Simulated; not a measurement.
**I(V) of Ag(110) / 3.5 Å vacuum / Au(110)**

Aim: the current through Ag(110) / 3.5 Å vacuum / Au(110) against voltage, with the density solved under bias.

Calculated with an electronic-structure code; plane-wave DFT, PBE, PAW files; density and current solved under bias between two reservoirs (Landauer), atoms on ideal sites; PAW set soft_1, in the first sound run; inputs show where later runs differ.

### Step 1. Starting point

The cell holds 34 atoms: 17 Ag and 17 Au. Its edges and angles: a = 2.889 Å, b = 4.086 Å, c = 63.595 Å, α = 90.0°, β = 90.0°, γ = 90.0°. It derives from Ag and Au. Regions: left lead, 17 atoms (17 Ag); right lead, 17 atoms (17 Au). Vacuum lies along c.

### Step 2. Current against voltage

The density is solved on a 7×5 mesh with one point along the slab's normal, since vacuum closes the cell; the transmission takes a finer 14×10 mesh, because tunnelling weighs small parts of the zone. The current is taken at 300 K, and the energy step of 0.036 eV resolves that Fermi function; the density is filled with the wider smearing of 0.1 eV, which the coarser mesh needs. The outer part of each lead acts as a reservoir. Both signs of the bias are run because the two electrodes differ.

s

input.yaml

```yaml
crystal:
  lattice:
    - [2.8893797293, 0.0, 0.0]
    - [0.0, 4.0862, 0.0]
    - [0.0, 0.0, 63.5954220133]
  atoms:
    - { symbol: Ag, position: [0.0, 0.0, 0.1100708161] }
    - { symbol: Ag, position: [0.5, 0.5, 0.1327877007] }
    - { symbol: Ag, position: [0.0, 0.0, 0.1555045853] }
    - { symbol: Ag, position: [0.5, 0.5, 0.17822147] }
    - { symbol: Ag, position: [0.0, 0.0, 0.2009383546] }
    - { symbol: Ag, position: [0.5, 0.5, 0.2236552392] }
    - { symbol: Ag, position: [0.0, 0.0, 0.2463721238] }
    - { symbol: Ag, position: [0.5, 0.5, 0.2690890085] }
    - { symbol: Ag, position: [0.0, 0.0, 0.2918058931] }
    - { symbol: Ag, position: [0.5, 0.5, 0.3145227777] }
    - { symbol: Ag, position: [0.0, 0.0, 0.3372396623] }
    - { symbol: Ag, position: [0.5, 0.5, 0.359956547] }
    - { symbol: Ag, position: [0.0, 0.0, 0.3826734316] }
    - { symbol: Ag, position: [0.5, 0.5, 0.4053903162] }
    - { symbol: Ag, position: [0.0, 0.0, 0.4281072008] }
    - { symbol: Ag, position: [0.5, 0.5, 0.4508240855] }
    - { symbol: Ag, position: [0.0, 0.0, 0.4735409701] }
    - { symbol: Au, position: [0.0, 0.0, 0.5285763781] }
    - { symbol: Au, position: [0.5, 0.5, 0.5511609285] }
    - { symbol: Au, position: [0.0, 0.0, 0.5737454789] }
    - { symbol: Au, position: [0.5, 0.5, 0.5963300292] }
    - { symbol: Au, position: [0.0, 0.0, 0.6189145796] }
    - { symbol: Au, position: [0.5, 0.5, 0.6414991299] }
    - { symbol: Au, position: [0.0, 0.0, 0.6640836803] }
    - { symbol: Au, position: [0.5, 0.5, 0.6866682307] }
    - { symbol: Au, position: [0.0, 0.0, 0.709252781] }
    - { symbol: Au, position: [0.5, 0.5, 0.7318373314] }
    - { symbol: Au, position: [0.0, 0.0, 0.7544218818] }
    - { symbol: Au, position: [0.5, 0.5, 0.7770064321] }
    - { symbol: Au, position: [0.0, 0.0, 0.7995909825] }
    - { symbol: Au, position: [0.5, 0.5, 0.8221755328] }
    - { symbol: Au, position: [0.0, 0.0, 0.8447600832] }
    - { symbol: Au, position: [0.5, 0.5, 0.8673446336] }
    - { symbol: Au, position: [0.0, 0.0, 0.8899291839] }
kpoints:
  mp_grid: { grid: [7, 5, 1] }
hamiltonian:
  xc: pbe
  pseudopotentials: { kind: paw, paw: { folder: soft_1 } }
scf:
  occupations: { method: fermi_dirac, width: 0.1 }
  max_iter: 80
output:
  current_voltage:
    leads: [[7, 9], [24, 26]]
    bias: [0.8, -0.8, 1.6, -1.6]
    kmesh: [14, 10]
    de: 0.036
    electrode_ends: [16, 17]
  write_potential: true
  write_density: true
  volumetric_format: npy
  elf: true
```

Command:

```
$ dft run input.yaml --threads 4 --pin off --max-ram 15360MiB --backend cpu --events-out ev --progress --plain --runs-dir out
```

Numbers of over 12 decimals in the logs are rounded to 6 here.

Output:

```text
Engine: dft, x86_64-unknown-linux-gnu
Pseudopotentials: kind: paw
Pseudopotential: Ag, paw, valence charge 19, recommended cutoff 420 eV (normal), soft_1/Ag.paw
Pseudopotential: Au, paw, valence charge 19, recommended cutoff 420 eV (normal), soft_1/Au.paw
Functional definition: PBE
  parameter kappa = 0.804
  parameter beta = 0.066725
  exchange = pbe_x(kappa = kappa, mu = beta*pi^2/3)
  correlation = pbe_c(beta = beta)
Crystal: 34 atoms, lattice volume = 750.845 Å³
Basis set: ecut = 420 eV, 14657 PW (Γ)
Bands: 388, of which v1, the nominal top of the filled ones, is band 323 counted from 1 (322 counted from 0)
Symmetry: 4 space group operations
Space group: Pmm2 (ITA 25), of the structure as read, at distance tolerance 9.1e-5 Å
k-points: 12 of 35
Non-local potential: Ag, projectors of the file, l = 0: 3, l = 1: 2, l = 2: 2, l = 3: 1
Non-local potential: Au, projectors of the file, l = 0: 3, l = 1: 2, l = 2: 2, l = 3: 1
PAW form: soft (Blöchl's): semilocal exchange-correlation on the pseudo side does not see the compensation charge
PAW one-centre angular grid: Ag, 590 points (default); XC on 64 Gauss nodes
PAW one-centre angular grid: Au, 590 points (default); XC on 64 Gauss nodes
Initial density: superposition of atomic densities (neutral atoms: chi_scale 0, normalization atom)
Initial wavefunctions: pseudopotential atomic-orbital guess
Functional: x = pbe(κ = 0.804, μ = 0.219515), c = pbe(β = 0.066725)
SCF iter   1: F=—  HF=-352616.966638 eV  |F-HF|=—  |Δ(HF+E_count)|=         —  Δρ=6.02e-2  dr2=1.44e2  ethr=3.10e-3  ⟨swp⟩=5.7  Hψ=16038  notcnv=0  defer=194
preconditioner: auto → LDOS  [metal: Δε(μ)=0.009 eV  Ē_g=9.746 eV  σ=0.100 eV  W_gap=0.02  n_scr=200 (ndim 8)  ℏωp=26.2 eV  f_vac=0.211  D(μ)=9.75/eV (n_scr^D=30)  β→1.0]
SCF iter   2: F=—  HF=-352620.585903 eV  |F-HF|=—  |Δ(HF+E_count)|=    3.62e0  Δρ=7.63e-2  dr2=4.50e1  ethr=3.10e-3  ⟨swp⟩=3.0  Hψ=9427  notcnv=0  defer=539
SCF iter   3: F=—  HF=-352608.475464 eV  |F-HF|=—  |Δ(HF+E_count)|=    1.21e1  Δρ=6.51e-3  dr2=9.92e-1  ethr=3.10e-3  ⟨swp⟩=2.2  Hψ=8361  notcnv=0  defer=553
SCF iter   4: F=—  HF=-352608.445899 eV  |F-HF|=—  |Δ(HF+E_count)|=   2.96e-2  Δρ=3.60e-3  dr2=1.69e-1  ethr=1.54e-4  ⟨swp⟩=2.0  Hψ=7782  notcnv=0  defer=553
SCF iter   5: F=—  HF=-352608.426032 eV  |F-HF|=—  |Δ(HF+E_count)|=   1.99e-2  Δρ=7.04e-4  dr2=4.67e-3  ethr=2.61e-5  ⟨swp⟩=2.1  Hψ=6305  notcnv=0  defer=553
SCF iter   6: F=—  HF=-352608.428066 eV  |F-HF|=—  |Δ(HF+E_count)|=   2.03e-3  Δρ=1.59e-4  dr2=3.98e-4  ethr=7.23e-7  ⟨swp⟩=2.0  Hψ=6622  notcnv=0  defer=553
SCF iter   7: F=—  HF=-352608.427972 eV  |F-HF|=—  |Δ(HF+E_count)|=   9.42e-5  Δρ=4.60e-5  dr2=5.45e-5  ethr=6.16e-8  ⟨swp⟩=2.0  Hψ=7037  notcnv=0  defer=553
SCF iter   8: F=—  HF=-352608.428851 eV  |F-HF|=—  |Δ(HF+E_count)|=   8.79e-4  Δρ=2.07e-5  dr2=5.18e-6  ethr=8.44e-9  ⟨swp⟩=2.0  Hψ=6020  notcnv=0  defer=553
SCF iter   9: F=—  HF=-352608.428851 eV  |F-HF|=—  |Δ(HF+E_count)|=   7.73e-7  Δρ=7.56e-6  dr2=1.15e-6  ethr=8.02e-10  ⟨swp⟩=2.0  Hψ=6555  notcnv=0  defer=553
SCF iter  10: F=-352608.428851 eV  HF=-352608.428851 eV  |F-HF|=3.57e-8  |Δ(HF+E_count)|=   7.09e-8  Δρ=1.65e-6  dr2=5.58e-8  ethr=1.55e-11  ⟨swp⟩=13.2  Hψ=25622  notcnv=0
SCF 1 converged in 10 iterations: F = -352608.428851 eV  dr2 = 5.58e-8
  greatest PAW one-centre occupation: 1.001 electrons in one spin orbital (limit 2), on the Ag atom at site 7 (counted from 0), in its partial waves of l = 0
bias +0 V, iteration  1: dr2 1.13e-1 eV, mean Fermi level 13.5629 eV
bias +0 V, iteration  2: dr2 1.21e-2 eV, mean Fermi level 13.5567 eV
bias +0 V, iteration  3: dr2 4.65e-4 eV, mean Fermi level 13.5614 eV
bias +0 V, iteration  4: dr2 9.36e-5 eV, mean Fermi level 13.5622 eV
bias +0 V, iteration  5: dr2 7.13e-6 eV, mean Fermi level 13.5628 eV
bias +0 V, iteration  6: dr2 3.10e-7 eV, mean Fermi level 13.5631 eV
bias +0 V, iteration  7: dr2 2.12e-8 eV, mean Fermi level 13.5632 eV
bias +0.8 V, iteration  1: dr2 1.13e2 eV, mean Fermi level 13.5704 eV
bias +0.8 V, iteration  2: dr2 8.29e0 eV, mean Fermi level 13.5585 eV
bias +0.8 V, iteration  3: dr2 2.78e-1 eV, mean Fermi level 13.5621 eV
bias +0.8 V, iteration  4: dr2 3.29e-3 eV, mean Fermi level 13.5618 eV
bias +0.8 V, iteration  5: dr2 3.53e-4 eV, mean Fermi level 13.5619 eV
bias +0.8 V, iteration  6: dr2 7.66e-5 eV, mean Fermi level 13.5625 eV
bias +0.8 V, iteration  7: dr2 6.53e-6 eV, mean Fermi level 13.5623 eV
bias +0.8 V, iteration  8: dr2 1.08e-6 eV, mean Fermi level 13.5623 eV
bias +0.8 V, iteration  9: dr2 1.33e-7 eV, mean Fermi level 13.5623 eV
bias +0.8 V, iteration 10: dr2 9.25e-9 eV, mean Fermi level 13.5623 eV
bias -0.8 V, iteration  1: dr2 1.01e-1 eV, mean Fermi level 13.5562 eV
bias -0.8 V, iteration  2: dr2 1.93e-2 eV, mean Fermi level 13.5570 eV
bias -0.8 V, iteration  3: dr2 2.04e-4 eV, mean Fermi level 13.5573 eV
bias -0.8 V, iteration  4: dr2 4.45e-4 eV, mean Fermi level 13.5587 eV
bias -0.8 V, iteration  5: dr2 5.88e-6 eV, mean Fermi level 13.5578 eV
bias -0.8 V, iteration  6: dr2 1.25e-6 eV, mean Fermi level 13.5579 eV
bias -0.8 V, iteration  7: dr2 1.16e-7 eV, mean Fermi level 13.5579 eV
bias -0.8 V, iteration  8: dr2 1.65e-8 eV, mean Fermi level 13.5579 eV
bias +1.6 V, iteration  1: dr2 1.19e0 eV, mean Fermi level 13.5538 eV
bias +1.6 V, iteration  2: dr2 1.50e-1 eV, mean Fermi level 13.5493 eV
bias +1.6 V, iteration  3: dr2 6.92e-3 eV, mean Fermi level 13.5503 eV
bias +1.6 V, iteration  4: dr2 4.16e-3 eV, mean Fermi level 13.5539 eV
bias +1.6 V, iteration  5: dr2 8.58e-5 eV, mean Fermi level 13.5518 eV
bias +1.6 V, iteration  6: dr2 8.61e-6 eV, mean Fermi level 13.5517 eV
bias +1.6 V, iteration  7: dr2 8.88e-7 eV, mean Fermi level 13.5517 eV
bias +1.6 V, iteration  8: dr2 2.10e-7 eV, mean Fermi level 13.5517 eV
bias +1.6 V, iteration  9: dr2 1.15e-8 eV, mean Fermi level 13.5517 eV
bias -1.6 V, iteration  1: dr2 2.08e0 eV, mean Fermi level 13.5447 eV
bias -1.6 V, iteration  2: dr2 3.50e-1 eV, mean Fermi level 13.5406 eV
bias -1.6 V, iteration  3: dr2 1.80e-2 eV, mean Fermi level 13.5397 eV
bias -1.6 V, iteration  4: dr2 9.81e-3 eV, mean Fermi level 13.5454 eV
bias -1.6 V, iteration  5: dr2 3.48e-4 eV, mean Fermi level 13.5418 eV
bias -1.6 V, iteration  6: dr2 7.93e-5 eV, mean Fermi level 13.5415 eV
bias -1.6 V, iteration  7: dr2 2.03e-6 eV, mean Fermi level 13.5414 eV
bias -1.6 V, iteration  8: dr2 3.76e-7 eV, mean Fermi level 13.5414 eV
bias -1.6 V, iteration  9: dr2 1.61e-7 eV, mean Fermi level 13.5414 eV
bias -1.6 V, iteration 10: dr2 3.33e-9 eV, mean Fermi level 13.5414 eV
transmission: 132 of 1296 steps passed
transmission: 263 of 1296 steps passed
[...]
transmission: 1392 of 1392 steps passed
WARN: The output density's exchange-correlation potential varies sharply where the density is thin. Do not read a vacuum level from v_tot or v_xc, or from such a field of the output density. On a cell that repeats whose density bears no net charge and no dipole along the vacuum's axis use v_es (v_loc + v_h of the components); under efield.dipole_correction with no amplitude use v_es + v_field, which holds any externa [...]
SCF converged after 10 iterations
Free energy (F): -352608.428851 eV
Harris-Foulkes:  -352608.428851 eV  (|F-HF|=3.57e-8)
Internal energy: -352608.166343 eV  (E = F + TS)
E sigma→0 (E₀):  -352608.297597 eV
Entropy (-TS):   -0.262508 eV (-7.721 meV/atom)
Fermi energy:    13.549678 eV
--- Per-component energies (eV) ---
  E_band       = -10978.951092
  E_kinetic    = 17783.744000
  E_local      = -1208071.195916  (includes V_loc(G=0)·N_el)
  E_nonlocal   = 2207.274567
  E_hartree    = 600105.440797
  E_xc         = -6364.226199
  E_vxc        = -7867.513381  (∫ρ·V_xc dr)
  E_paw        = -232682.311061  (= ΣΔE_a)
  E_vpaw       = -15242.319950  (= ΣTr[D̂ρ^β])
  E_aug_tail   = 0.035239  (compensation charges beyond the density's cutoff)
  E_ewald      = 474413.072231
  E_smearing   = -0.262508  (= −TS)
  E_closure    = -0.000000  (closes the sum)
  Σ components = -352608.428851   (vs F -352608.428851, Δ=0.00e0)
--- Band table (eV; the first three rows and the last of 12) ---
  k-point 0: bands = [... 319 lower, 11.9519, 11.9636, 12.1613, 12.5845, 12.9198, 13.4350, 13.8078, 14.3752, ... 61 higher]
  k-point 1: bands = [... 319 lower, 11.8277, 11.8436, 12.1144, 12.5779, 12.6521, 12.9522, 13.2746, 13.2989, ... 61 higher]
  k-point 2: bands = [... 319 lower, 11.5374, 11.6754, 11.6763, 11.6986, 11.7794, 11.7824, 11.7960, 11.8755, ... 61 higher]
  k-point 11: bands = [... 319 lower, 14.4833, 14.7586, 14.9079, 15.0075, 15.1483, 15.4470, 15.5723, 15.6095, ... 61 higher]
--- Current–voltage curve ---
  leads      : [7, 9] from 7.00 to 30.12 and [24, 26] from 33.62 to 56.60 Å, reservoirs outside 21.71 and 41.97
  electrodes : end at 30.12 and 33.62 Å
  density    : 408 bands, filled at a thermal energy of 1.000e-1 eV; current at 300 K
  bias (V)   current (A)   every other point   every other energy   edges, levels   drop (V)   electrons moved   misfit (meV)   iterations
        +0      0.0000e0            0.0000e0             0.0000e0        0.0000e0     +0.000            0.00e0           92.2   7
      +0.8     2.8562e-5           2.8205e-5            2.8555e-5       1.0035e-9     +0.573           1.67e-2          107.4   10
      -0.8    -2.8470e-5          -2.8308e-5           -2.8478e-5      9.8993e-10     -0.573          -1.59e-2           90.1   8
      +1.6     5.3863e-5           5.2430e-5            5.3865e-5      6.8351e-10     +1.182           3.24e-2          123.8   9
      -1.6    -5.2656e-5          -5.1033e-5           -5.2656e-5       2.4127e-9     -1.184          -2.92e-2          114.6   10
  At 0 V the conductance is 3.7170e-5 S, 3.1482e14 S/m².
```

The job ended after 30 min (4 threads of Intel Xeon Platinum 8488C (Sapphire Rapids), shared host; peak memory 7.8 GiB).

Reading the cycles: dr2 is the Hartree energy of the density residual (eV), the measure of convergence; HF is the Harris–Foulkes estimate of the energy, which meets the free energy F at convergence.

This step gave:

```
free energy                               : -352608.4289 eV
energy at zero smearing                   : -352608.2976 eV
Fermi energy                              : 13.55 eV
conductance at 0 V                        : 3.15e14 S/m²
conductance at 0 V per cell               : 0.4797 G₀
current at 0.8 V                          : 2.86e-5 A
voltage drop at 0.8 V                     : 0.5734 V
current at -0.8 V                         : -2.85e-5 A
voltage drop at -0.8 V                    : -0.5727 V
current at 1.6 V                          : 5.39e-5 A
voltage drop at 1.6 V                     : 1.182 V
current at -1.6 V                         : -5.27e-5 A
voltage drop at -1.6 V                    : -1.184 V
cell area                                 : 11.81 Å²
I/V at the lowest positive bias, per cell : 0.4608 G₀
```

Cell area 11.807 Å². The current through one cell, I by bias:

| bias (V) | current through one cell, I (μA) |
| --- | --- |
| -1.60 | -52.7 |
| -0.80 | -28.5 |
| 0.00 | 0 |
| 0.80 | 28.6 |
| 1.60 | 53.9 |

Curves for up to five of the biases; the window between the two Fermi levels is ±V/2. Table of transmission per spin, zone mean by energy, zero at the mean Fermi level; read off at these points:

| energy (eV) | 0 V | 0.8 V | -0.8 V | 1.6 V | -1.6 V |
| --- | --- | --- | --- | --- | --- |
| -1.080 | - | - | - | 0.326 | 0.268 |
| -1.008 | - | - | - | 0.333 | 0.296 |
| -0.900 | - | - | - | 0.339 | 0.306 |
| -0.828 | - | - | - | 0.342 | 0.333 |
| -0.720 | - | - | - | 0.369 | 0.353 |
| -0.648 | - | 0.400 | 0.395 | 0.369 | 0.359 |
| -0.576 | - | 0.408 | 0.375 | 0.386 | 0.369 |
| -0.468 | - | 0.419 | 0.415 | 0.393 | 0.378 |
| -0.396 | - | 0.428 | 0.403 | 0.398 | 0.373 |
| -0.288 | 0.425 | 0.431 | 0.438 | 0.400 | 0.403 |
| -0.216 | 0.452 | 0.437 | 0.448 | 0.416 | 0.410 |
| -0.144 | 0.471 | 0.458 | 0.452 | 0.426 | 0.414 |
| -0.036 | 0.471 | 0.467 | 0.470 | 0.428 | 0.412 |
| 0.000 | 0.488 | 0.423 | 0.457 | 0.433 | 0.430 |
| 0.036 | 0.452 | 0.471 | 0.445 | 0.439 | 0.436 |
| 0.108 | 0.494 | 0.474 | 0.448 | 0.448 | 0.445 |
| 0.144 | 0.479 | 0.483 | 0.474 | 0.429 | 0.448 |
| 0.216 | 0.508 | 0.482 | 0.479 | 0.463 | 0.459 |
| 0.252 | 0.517 | 0.472 | 0.487 | 0.468 | 0.452 |
| 0.288 | 0.510 | 0.496 | 0.493 | 0.466 | 0.444 |
| 0.396 | - | 0.507 | 0.507 | 0.492 | 0.479 |
| 0.468 | - | 0.494 | 0.515 | 0.489 | 0.476 |
| 0.576 | - | 0.521 | 0.511 | 0.497 | 0.487 |
| 0.648 | - | 0.539 | 0.535 | 0.501 | 0.486 |
| 0.720 | - | - | - | 0.508 | 0.496 |
| 0.828 | - | - | - | 0.506 | 0.483 |
| 0.900 | - | - | - | 0.515 | 0.490 |
| 1.008 | - | - | - | 0.508 | 0.498 |
| 1.080 | - | - | - | 0.504 | 0.483 |

The open channels of the leads at 0 V, zone mean by energy, zero at the Fermi level:

| energy (eV) | channels left | channels right |
| --- | --- | --- |
| -0.288 | 1.34 | 1.36 |
| -0.252 | 1.36 | 1.36 |
| -0.216 | 1.36 | 1.39 |
| -0.180 | 1.39 | 1.39 |
| -0.144 | 1.45 | 1.42 |
| -0.108 | 1.39 | 1.42 |
| -0.072 | 1.42 | 1.42 |
| -0.036 | 1.41 | 1.42 |
| 0.000 | 1.42 | 1.45 |
| 0.036 | 1.42 | 1.38 |
| 0.072 | 1.39 | 1.42 |
| 0.108 | 1.42 | 1.42 |
| 0.144 | 1.42 | 1.41 |
| 0.180 | 1.39 | 1.44 |
| 0.216 | 1.42 | 1.44 |
| 0.252 | 1.42 | 1.44 |
| 0.288 | 1.42 | 1.46 |

Table of Hartree potential energy less that at 0 V, planar mean by z:

| z (Å) | 0.8 V (eV) | -0.8 V (eV) | 1.6 V (eV) | -1.6 V (eV) |
| --- | --- | --- | --- | --- |
| 0 | -0.00758 | -0.00831 | -0.0187 | -0.0231 |
| 5 | 0.331 | -0.338 | 0.659 | -0.692 |
| 10 | 0.376 | -0.379 | 0.748 | -0.777 |
| 15 | 0.322 | -0.327 | 0.651 | -0.688 |
| 20 | 0.306 | -0.311 | 0.614 | -0.647 |
| 25 | 0.283 | -0.278 | 0.581 | -0.568 |
| 30 | 0.270 | -0.215 | 0.569 | -0.334 |
| 35 | -0.242 | 0.256 | -0.466 | 0.537 |
| 40 | -0.277 | 0.277 | -0.576 | 0.569 |
| 45 | -0.299 | 0.299 | -0.623 | 0.608 |
| 50 | -0.354 | 0.337 | -0.731 | 0.672 |
| 55 | -0.387 | 0.378 | -0.787 | 0.748 |
| 60 | -0.255 | 0.236 | -0.515 | 0.466 |

Electrostatic potential energy in the ca plane at fractional y = 0.000, with atoms of Ag and Au within 0.2 Å of it. With pseudopotentials it is smooth inside the atoms' cores, unlike the true potential.

Values in eV, 5 rows by 16 columns, each cell a mean:
```
-10   0   4 -10   3   2  -9   7  14 -24 -18  10 -29 -12   6 -31
  2  12  14   2  13  13   2  15  17   4   7  15   1   9  15   0
 13  15  16  13  16  16  13  16  17  14  15  17  13  15  16  13
 -7   8  11  -7  10   9  -7  12  16  -7  -2  14 -10   2  12 -13
 -4  -2   2  -4   1   0  -4   5  13 -28 -22   8 -32 -16   4 -34
```
Columns run along c (16.0 Å, from fractional 0.38 to 0.63 of the cell; values clipped at the 3rd and 97th percentile), rows up along a (2.9 Å). Atoms in or near the plane, at fractional coordinates: Ag at (0.38, 0.00), Ag at (0.43, 0.00), Ag at (0.47, 0.00), Au at (0.53, 0.00), Au at (0.57, 0.00), Au at (0.62, 0.00).

ELF in the ca plane at fractional y = 0.000, with atoms of Ag and Au within 0.2 Å of it. It is the smooth field of the valence electrons, not physical close to the nuclei.

Ten even steps from '0' (0.08) to '9' (0.81), each cell a mean:
```
68742113687421136864200235786421357864213578
45431112454311124543100124555311245553112455
12211111122111111221000122332100123321001233
11111111111100111110000011221100011111000111
11111111111100111111000012222100112221001122
33321111333211113332100123444211134442112344
56641113566411135654100135665421256654113566
69852114698521146975200235896421368964214689
```
Columns run along c (16.0 Å, from fractional 0.38 to 0.63 of the cell), rows up along a (2.9 Å). Atoms in or near the plane, at fractional coordinates: Ag at (0.38, 0.00), Ag at (0.43, 0.00), Ag at (0.47, 0.00), Au at (0.53, 0.00), Au at (0.57, 0.00), Au at (0.62, 0.00).

Valence density in the ca plane at fractional y = 0.000, with atoms of Ag and Au within 0.2 Å of it. It is the smooth field of the valence electrons, not physical close to the nuclei.

Values in e/Å³, 5 rows by 16 columns, each cell a mean:
```
 9  2  1 10  1  2 10  1  0  6  4  0  7  3  1  8
 1  0  0  1  0  0  1  0  0  1  1  0  1  1  0  1
 0  0  0  0  0  0  0  0  0  0  0  0  0  0  0  0
 2  1  0  2  0  0  2  0  0  2  1  0  2  1  0  2
13  3  1 14  2  2 14  1  0  8  6  1  9  4  1 10
```
Columns run along c (16.0 Å, from fractional 0.38 to 0.63 of the cell), rows up along a (2.9 Å). Atoms in or near the plane, at fractional coordinates: Ag at (0.38, 0.00), Ag at (0.43, 0.00), Ag at (0.47, 0.00), Au at (0.53, 0.00), Au at (0.57, 0.00), Au at (0.62, 0.00).

The biased cycles converged, and the potential of a lead differs from one period to the next by at most 124 meV, more than the few hundredths of an eV wanted.

By hand: at 1.6 V the transmission averages 0.435 per spin between −V/2 and V/2, so I ≈ G0 T V = 7.748×10⁻⁵ S × 0.435 × 1.6 V = 5.4e-5 A, against 5.4e-5 A from the program's sum.

### Step 3. Slope of the curve

 

This step: plane-wave DFT, PBE, PAW files; density and current solved under bias between two reservoirs (Landauer), differences of the sweep; PAW set soft_1.

Table of dI/dV by differences by bias:

| bias (V) | dI/dV by differences (G0 a cell) |
| --- | --- |
| -1.200 | 0.390 |
| -0.400 | 0.459 |
| 0.400 | 0.461 |
| 1.200 | 0.408 |

Rectification, by row:

| \|V\| (V) | I(+V) / \|I(-V)\| |
| --- | --- |
| 0.8 | 1.003 |
| 1.6 | 1.023 |

(Continued in part 2 of 2.)

[Logs are printed without paths, hosts, clocks, repeated set-up lines and the standing remarks that a program may print on its own settings, such as how far it seeks lower states.]

[Hosts, paths, dates, database ids (printed as entryN), source tags and the programs' standing remarks are cut or masked in the printed files.]
